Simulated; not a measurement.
# Quasiparticle gap of GaAs (4H polytype) (P6_3mc)

How far does one-shot GW move the PBEsol gap of GaAs (4H polytype) (P6_3mc)?

Method: PBEsol, then G0W0 on it, plane waves, PAW.

Report form: the programs' logs are mostly left out.

In doubt: masses and optical values from hybrid runs of this build are listed as unsure (in some of the runs), which bears on the screening that GW takes from such a start.

### 1. The starting structure

It takes space group P6_3mc (No. 186, hexagonal). The conventional cell has a = 3.996 Å, b = 3.996 Å, c = 13.093 Å, α = 90.00°, β = 90.00°, γ = 120.00°. Nearest to Ga lie 4 As at 2.45 Å. Nearest to Ga lie 4 As at 2.45 to 2.46 Å. Nearest to As lie 4 Ga at 2.45 Å. As has 4 Ga at 2.45 to 2.46 Å nearest. Farther neighbours are not listed.

As a file:

```cif
data_structure
_symmetry_space_group_name_H-M 'P6_3mc'
_symmetry_Int_Tables_number 186
_cell_length_a 3.9962
_cell_length_b 3.9962
_cell_length_c 13.0930
_cell_angle_alpha 90.000
_cell_angle_beta 90.000
_cell_angle_gamma 120.000
_cell_volume 181.08
loop_
_atom_site_label
_atom_site_type_symbol
_atom_site_symmetry_multiplicity
_atom_site_Wyckoff_symbol
_atom_site_fract_x
_atom_site_fract_y
_atom_site_fract_z
_atom_site_occupancy
Ga1 Ga 2 a 0.00000 0.00000 0.00030 1
Ga2 Ga 2 b 0.33333 0.66667 0.24981 1
As1 As 2 a 0.00000 0.00000 0.18708 1
As2 As 2 b 0.33333 0.66667 0.43781 1
```

The structure was relaxed with PBEsol. This is not the form that GaAs usually takes at ambient conditions. The runs that relaxed it are not among those shown.

The logs state that the PAW files were generated under PBE.

### 2. The PBEsol band structure

Levels along a band path and on the mesh show where this functional puts the band edges.

This step: DFT, PBEsol, plane waves, PAW; PAW set soft_1.

input.yaml reads:

```yaml
crystal:
  lattice:
    - [3.9962242475, 0.0, 0.0]
    - [-1.9981121237, 3.4608317175, 0.0]
    - [0.0, 0.0, 13.0929562395]
  atoms:
    - { symbol: Ga, position: [0.0, 0.0, 0.0003025192] }
    - { symbol: Ga, position: [0.3333333333, 0.6666666667, 0.249807979] }
    - { symbol: Ga, position: [0.0, 0.0, 0.5003025192] }
    - { symbol: Ga, position: [0.6666666667, 0.3333333333, 0.749807979] }
    - { symbol: As, position: [0.0, 0.0, 0.1870754393] }
    - { symbol: As, position: [0.3333333333, 0.6666666667, 0.4378140625] }
    - { symbol: As, position: [0.0, 0.0, 0.6870754393] }
    - { symbol: As, position: [0.6666666667, 0.3333333333, 0.9378140625] }
kpoints:
  mp_grid: { grid: [6, 6, 2] }
  band_path:
    path:
      - [[0.0, 0.0, 0.0], [0.5, 0.0, 0.0], [0.33333333, 0.33333333, 0.0], [0.0, 0.0, 0.0], [0.0, 0.0, 0.5], [0.5, 0.0, 0.5], [0.33333333, 0.33333333, 0.5], [0.0, 0.0, 0.5]]
      - [[0.5, 0.0, 0.5], [0.5, 0.0, 0.0]]
      - [[0.33333333, 0.33333333, 0.5], [0.33333333, 0.33333333, 0.0]]
    npoints: 10
hamiltonian:
  xc: pbesol
  pseudopotentials: { kind: paw, paw: { folder: soft_1 }, xc_functional: pbe }
scf:
  occupations: { method: fermi_dirac, width: 0.02 }
  n_extra_bands: 6
output:
  eigenvalues: true
  write_density: true
  write_potential: true
  elf: true
  volumetric_format: npy
```

Command:

```
$ dft run input.yaml --threads 8 --pin off --max-ram 17510MiB --backend cpu --events-out ev --progress --plain --runs-dir out
```

The job ended after 6.5 s (8 threads of Arm Neoverse V2, shared host; peak memory 1.2 GiB).

Numbers from this step:

- filled bands: 56
- gap: 0.4393 eV
- valence top at: Γ
- conduction bottom at: Γ
- least direct gap: 0.4393 eV

Over mesh and path the gap is 0.439 eV, direct, at k = Γ.

The electronic bands at the labelled points (eV, zero at the top of the highest nominally filled band):

| point | band 53 | band 54 | band 55 | band 56 | band 57 | band 58 | band 59 | band 60 |
| --- | --- | --- | --- | --- | --- | --- | --- | --- |
| Γ | -0.67 | -0.08 | 0.00 | 0.00 | 0.44 | 0.76 | 1.22 | 1.53 |
| halfway | -1.51 | -1.50 | -0.92 | -0.65 | 1.73 | 1.88 | 2.15 | 2.71 |
| M | -2.08 | -2.07 | -1.52 | -1.19 | 0.98 | 1.10 | 1.34 | 2.12 |
| halfway | -2.46 | -2.40 | -1.82 | -1.77 | 1.70 | 1.99 | 2.91 | 3.58 |
| K | -3.06 | -2.33 | -2.33 | -1.70 | 2.10 | 2.89 | 2.89 | 3.28 |
| halfway | -2.22 | -1.94 | -1.48 | -0.96 | 2.64 | 2.77 | 2.92 | 3.22 |
| Γ | -0.67 | -0.08 | 0.00 | 0.00 | 0.44 | 0.76 | 1.22 | 1.53 |
| halfway | -0.46 | -0.46 | -0.07 | -0.07 | 0.80 | 1.09 | 1.14 | 1.64 |
| A | -0.24 | -0.24 | -0.24 | -0.24 | 0.92 | 0.92 | 1.63 | 1.63 |
| halfway | -1.27 | -1.27 | -0.94 | -0.94 | 1.58 | 1.58 | 2.41 | 2.41 |
| L | -2.20 | -2.20 | -1.49 | -1.49 | 1.39 | 1.39 | 1.95 | 1.95 |
| halfway | -2.66 | -2.66 | -1.81 | -1.81 | 2.42 | 2.42 | 2.71 | 2.71 |
| H | -2.44 | -2.44 | -2.12 | -2.12 | 2.11 | 2.11 | 3.32 | 3.32 |
| halfway | -1.82 | -1.82 | -1.11 | -1.11 | 2.23 | 2.23 | 3.29 | 3.29 |
| A | -0.24 | -0.24 | -0.24 | -0.24 | 0.92 | 0.92 | 1.63 | 1.63 |
| jump to L | -2.20 | -2.20 | -1.49 | -1.49 | 1.39 | 1.39 | 1.95 | 1.95 |
| halfway | -2.21 | -1.78 | -1.78 | -1.27 | 1.24 | 1.29 | 1.47 | 2.03 |
| M | -2.08 | -2.07 | -1.52 | -1.19 | 0.98 | 1.10 | 1.34 | 2.12 |
| jump to H | -2.44 | -2.44 | -2.12 | -2.12 | 2.11 | 2.11 | 3.32 | 3.32 |
| halfway | -2.89 | -2.22 | -2.22 | -1.94 | 2.36 | 2.36 | 2.46 | 4.05 |
| K | -3.06 | -2.33 | -2.33 | -1.70 | 2.10 | 2.89 | 2.89 | 3.28 |

ELF in the ac plane at fractional y = 0.000, with atoms of Ga and As within 0.2 Å of it. It is the smooth field of the valence electrons, not physical close to the nuclei.

Ten even steps from '_' (0.03) to '@' (0.71), each cell a mean:
```
____::==##%%%%%%%%%%**--::__
------++##%%%%%%%%%%##++----
....::--==********++==::::..
________..::====--::..______
----::::::::----::::::::----
##%%%%%%**==------++##%%%%%%
--++%%@@@@**==--==##@@@@##==
__..**@@@@**----==##@@%%==..
####%%%%**--..__..==##%%%%##
@@@@%%**--..______::==##%%@@
::--------........::--------
..__::--==++++++++++==--..__
____::==##%%%%%%%%%%**--::__
------++##%%%%%%%%%%##++----
....::--==********++==::::..
________..::====--::..______
----::::::::::--::::::::----
##%%%%%%**==------++##%%%%%%
--++%%@@@@**==--==##@@@@##==
__..**@@@@**----==##@@%%==..
####%%%%**--..__..==##%%%%##
@@@@%%**--..______::==##%%@@
::--------........::--------
..__::--==++++++++++==--..__
```
Columns run along a (4.0 Å), rows up along c (13.1 Å). Atoms in or near the plane, at fractional coordinates: Ga at (0.00, 0.00), Ga at (0.00, 0.50), As at (0.00, 0.19), As at (0.00, 0.69).

Electrostatic potential energy in the ac plane at fractional y = 0.000, with atoms of Ga and As within 0.2 Å of it. With pseudopotentials it is smooth inside the atoms' cores, unlike the true potential.

Ten even steps from '_' (-7 eV) to '@' (33 eV), each cell a mean:
```
%%##::..------------::..==##
::::::------------------::::
============------==========
============================
============------==========
....::------------------::..
==::__..------------::____--
@@**____----======--::__::%%
..____::--==========--..____
..::----==============--::::
--::..::--==========--::..::
@@@@--..--========--::..++@@
%%##::..------------::..==##
::::::------------------::::
============------==========
============================
============------==========
....::------------------::..
==::__..------------::____--
@@**____----======--::__::%%
..____::--==========--..____
..::----==============--::::
--::..::--==========--::..::
@@@@--..--========--::..++@@
```
Columns run along a (4.0 Å; values clipped at the 3rd and 97th percentile), rows up along c (13.1 Å). Atoms in or near the plane, at fractional coordinates: Ga at (0.00, 0.00), Ga at (0.00, 0.50), As at (0.00, 0.19), As at (0.00, 0.69).

### 3. G0W0 on the 6×6×2 mesh

G0W0 replaces the xc potential by a self-energy built once from the orbitals of the start. Levels are corrected in the window of bands that the input names, at points of the mesh.

This step: G0W0 on PBEsol, plane waves, PAW; PAW set soft_1.

input.yaml, the sections that differ from step 2:

```yaml
kpoints:
  mp_grid: { grid: [6, 6, 2] }
scf:
  occupations: { method: fixed }
gw:
  n_empty_bands: 540
  ecut_chi: 120.0
  qp_bands: [v2, c2]
  qp_kpoints: band_edges
  screening: { model: contour_deformation }
# crystal, hamiltonian: as in step 2
# output: removed
```

Run time: 16 min. Hardware: 8 threads; peak memory 8.5 GiB.

This step gave:

```yaml
bands_summed: 596
rpa_eps_infinity_on_this_mesh_eigenvalues: 38.91, 54.79, 54.79
plane_waves_in_the_screening_matrix: 563
q_points_in_the_mesh: 72
g0w0_gap_over_the_corrected_points: 1.228 eV
k_of_the_valence_top: 0, 0, 0
k_of_the_conduction_bottom: 0, 0, 0
starting_gap_on_the_mesh: 0.4393 eV
z_at_the_valence_top: 0.7446
z_at_the_conduction_bottom: 0.7568
least_direct_g0w0_gap_over_the_corrected_points: 1.228 eV
```

Over 10 of 14 irreducible mesh points the G0W0 gap is 1.228 eV, direct, at k = Γ. The PBEsol gap of this run on the mesh is 0.439 eV. The two states that bound the G0W0 gap lie that far apart at the start, so the correction of the gap is 1.228 − 0.439 = +0.789 eV. The program marks 2 of the 40 corrected levels as in doubt (Σc rises), neither edge state among them.

Labels follow the order of the start: v1 is the top filled band, c1 the lowest empty one; levels that stay degenerate share a row, the window can cut a multiplet, doubted levels are not marked in this list, bands outside the window were not corrected, and the list may be a part of the corrected levels. The levels before and after the correction (eV, zero at the valence-band top of each column):

|  | conduction bottom | valence top |
| --- | --- | --- |
| Kohn-Sham | 0.44 | 0.00 |
| G0W0 | 1.23 | 0.00 |

|  | level | occupation | energy (eV) |
| --- | --- | --- | --- |
| Kohn-Sham | Γ v2-v1 | 2 | 0.000 |
| Kohn-Sham | Γ c1 | 0 | 0.439 |
| Kohn-Sham | Γ c2 | 0 | 0.765 |
| G0W0 | Γ v2-v1 | 2 | 0.000 |
| G0W0 | Γ c1 | 0 | 1.228 |
| G0W0 | Γ c2 | 0 | 1.386 |

The parts of the quasiparticle energy for the two states that bound the G0W0 gap, in eV on the run's own scale (QP = start + Σx + Σc − Vxc, with Σc at the quasiparticle energy):

| edge | k | band | start | Σx | Σc | Vxc | Z | QP |
| --- | --- | --- | --- | --- | --- | --- | --- | --- |
| valence top | Γ | 55 | 7.813 | −16.817 | 1.004 | −15.430 | 0.745 | 7.429 |
| conduction bottom | Γ | 57 | 8.252 | −12.201 | −3.632 | −16.239 | 0.757 | 8.658 |

### 4. Spin-orbit coupling in PBEsol

This run has two-component orbitals with spin-orbit coupling.

This step: DFT, PBEsol with spin-orbit coupling, plane waves, PAW; PAW set soft_1.

input.yaml, as its differences from that of step 3:

```diff
@@ -16,12 +16,21 @@
   mp_grid: { grid: [6, 6, 2] }
+  band_path:
+    path:
+      - [0.0, 0.0, 0.0]
+      - [0.5, 0.0, 0.0]
+      - [0.33333333, 0.33333333, 0.0]
+      - [0.0, 0.0, 0.5]
+      - [0.5, 0.0, 0.5]
+      - [0.33333333, 0.33333333, 0.5]
+    npoints: 1
 hamiltonian:
   xc: pbesol
-  pseudopotentials: { kind: paw, paw: { folder: soft_1 }, xc_functional: pbe }
+  pseudopotentials: { kind: paw_fr, paw: { folder: soft_1 }, xc_functional: pbe }
 scf:
-  occupations: { method: fixed }
-gw:
-  n_empty_bands: 540
-  ecut_chi: 120.0
-  qp_bands: [v2, c2]
-  qp_kpoints: band_edges
-  screening: { model: contour_deformation }
+  occupations: { method: fermi_dirac, width: 0.02 }
+  n_extra_bands: 12
+magnetization:
+  noncollinear: true
+  spin_orbit: true
+output:
+  eigenvalues: true
```

Run time: 21 s. Hardware: 8 threads; peak memory 3.5 GiB.

Numbers from this step:

```yaml
gap: 0.3296 eV
valence_top_at: Γ
conduction_bottom_at: Γ
least_direct_gap: 0.3296 eV
```

Over mesh and listed points the gap is 0.330 eV, direct, at k = Γ. PBEsol+SOC against PBEsol: 0.330 − 0.439 = −0.109 eV, with the same mesh, set of files (read in its fully relativistic form for the spin-orbit run) and cutoff, and both edges at the same k points. The spin-orbit run sees mesh and listed points alone, so its gap is an upper bound: the coupling can move an edge off these points, the more so as this crystal has no centre of inversion, and the change over the zone, its sign included where it is small, is not known.

### 5. The runs together

Each gap is the least one over the points named; times are wall times on shared hosts, not benchmarks. A G0W0 time includes the run's own self-consistent start. Runs with listed points see these and the mesh alone, so an edge that moves elsewhere is missed. Rows marked * are further runs, not shown as steps, whose inputs differ from the G0W0 step on the same start in the columns given; solver thresholds can differ too. Rows marked ? have an edge level that the program doubts.

| level | mesh | files, cutoff | bands summed, screening | points | gap (eV) | valence top | conduction bottom | least direct gap (eV) | time |
| --- | --- | --- | --- | --- | --- | --- | --- | --- | --- |
| PBEsol | 6×6×2 | soft_1 PAW, 420 eV | - | mesh and path | 0.439 | Γ | Γ | 0.439 | 6.5 s |
| PBEsol+SOC | 6×6×2 | soft_1 PAW, 420 eV | - | mesh and listed points | 0.330 | Γ | Γ | 0.330 | 21 s |
| G0W0@PBEsol*? | 6×6×2 | soft_1 PAW, 420 eV | 144, 36 eV | 11 of 14 irreducible mesh points | 1.370 | Γ | (0.000, -0.500, 0.000) | 1.451 | 46 s |
| G0W0@PBEsol*? | 6×6×2 | soft_1 PAW, 420 eV | 307, 72 eV | 10 of 14 irreducible mesh points | 1.264 | Γ | Γ | 1.264 | 2.7 min |
| G0W0@PBEsol | 6×6×2 | soft_1 PAW, 420 eV | 596, 120 eV | 10 of 14 irreducible mesh points | 1.228 | Γ | Γ | 1.228 | 16 min |

### 6. Summary of results

| Property | Result |
| --- | --- |
| PBEsol gap over mesh and path | 0.439 eV, direct, at k = Γ |
| G0W0@PBEsol gap over 10 of 14 irreducible mesh points | 1.228 eV, direct, at k = Γ |
| PBEsol+SOC gap over mesh and listed points | 0.330 eV |
| GW settings | 6×6×2 mesh, 540 empty bands, screening to 120 eV, PAW set soft_1 files |
| known limits | finite bands, screening cutoff and k mesh; no spin-orbit coupling in G0W0; d shells not analysed; large ε∞ on the G0W0 mesh; screening cutoff under 40 eV in some runs |

What this shows: Over 10 of 14 irreducible mesh points the G0W0 gap is 1.228 eV, direct, at k = Γ. The PBEsol gap of this run on the mesh is 0.439 eV. The two states that bound the G0W0 gap lie that far apart at the start, so the correction of the gap is 1.228 − 0.439 = +0.789 eV. The valence state moves by 7.429 − 7.813 = −0.384 eV and the conduction state by 8.658 − 8.252 = +0.406 eV, on the run's own scale; how far single levels stand from their limit in bands is not shown. Both edges that PBEsol shows over mesh and path lie at k points where levels were corrected. Levels at other points were not corrected, so a lower G0W0 gap elsewhere in the zone is not ruled out. From 144 bands and 36 eV to 596 bands and 120 eV the gap moves by 1.228 − 1.370 = −0.142 eV (rung by rung 1.370, 1.264, 1.228 eV); bands and screening cutoff rise together, so their parts are not told apart. The states that bound the gap change along the series, so no limit is drawn and it is not known. G0W0 on other starts in this series, not shown as steps and not all at these settings: 1.776 eV on HSE06 (6×6×2, soft_1 PAW, 596 bands, 120 eV). PBEsol+SOC against PBEsol: 0.330 − 0.439 = −0.109 eV, with the same mesh, set of files (read in its fully relativistic form for the spin-orbit run) and cutoff, and both edges at the same k points. The spin-orbit run sees mesh and listed points alone, so its gap is an upper bound: the coupling can move an edge off these points, the more so as this crystal has no centre of inversion, and the change over the zone, its sign included where it is small, is not known. What spin-orbit coupling does to the G0W0 levels was not computed, so no sum with the G0W0 gap is formed. For the G0W0 step: the program marks 2 of the 40 corrected levels as in doubt (Σc rises), neither edge state among them. The G0W0 runs are scalar-relativistic. One-shot GW is known to converge slowly in bands for compounds with shallow d shells. The cell holds Ga; the filling of the d shell and its place against the gap were not analysed here. The largest eigenvalue of the RPA ε∞ is large: 55 in G0W0@PBEsol (6×6×2, 596 bands), 56 in G0W0@PBEsol (6×6×2, 144 bands) and 55 in G0W0@PBEsol (6×6×2, 307 bands). A perturbation-theory run of this series on PBEsol, not shown as a step (6×6×2 (response on 1944 points) mesh, soft_1 PAW), gives 13.6 and 13.7 (stated error 0.6), so a mesh with so large a value overstates the long-range screening, which bears on the G0W0 gap by an amount not known here. No pair of G0W0 runs that differ in the mesh alone is shown (6×6×2 is a supercell whose nearest images lie 24 Å apart), so the error from the mesh is not known here. G0W0 is shown with one set of atomic data (soft_1 PAW), so the error from the files is not known here. A screening cutoff under 40 eV is crude: G0W0@PBEsol with 144 bands at 36 eV. Failed or unusable runs on PBEsol in this series, left out of the table: G0W0@PBEsol (6×6×2 mesh, soft_1 PAW files, 420 eV, 540 empty bands) reached its time limit after 5.1 min.

[Paths, hosts, dates, memory and timing lines, banners, echoed tables and standing remarks are left out of the program output.]

[Logs are printed without paths, hosts, clocks, repeated set-up lines and the standing remarks that a program may print on its own settings, such as how far it seeks lower states.]

[Runs of the session that timed out or met a known fault of the program may be left out.]

[Cells called generated may have been cut or substituted from an entry of the Crystallography Open Database or the Materials Project.]

[Hosts, paths, dates, database ids (printed as entryN), source tags and the programs' standing remarks are cut or masked in the printed files.]

[Where an RPA ε∞ is given, it is that of the G0W0 mesh and is not shown converged in it. Names of k-points follow the symmetry that the program found, which can be lower than the space group named. Band edges on a path are those of the sampled points; other points can move an edge, and change direct to indirect where valleys lie close.]

[Hybrid gaps are those of their k-mesh and are not shown converged in it.]
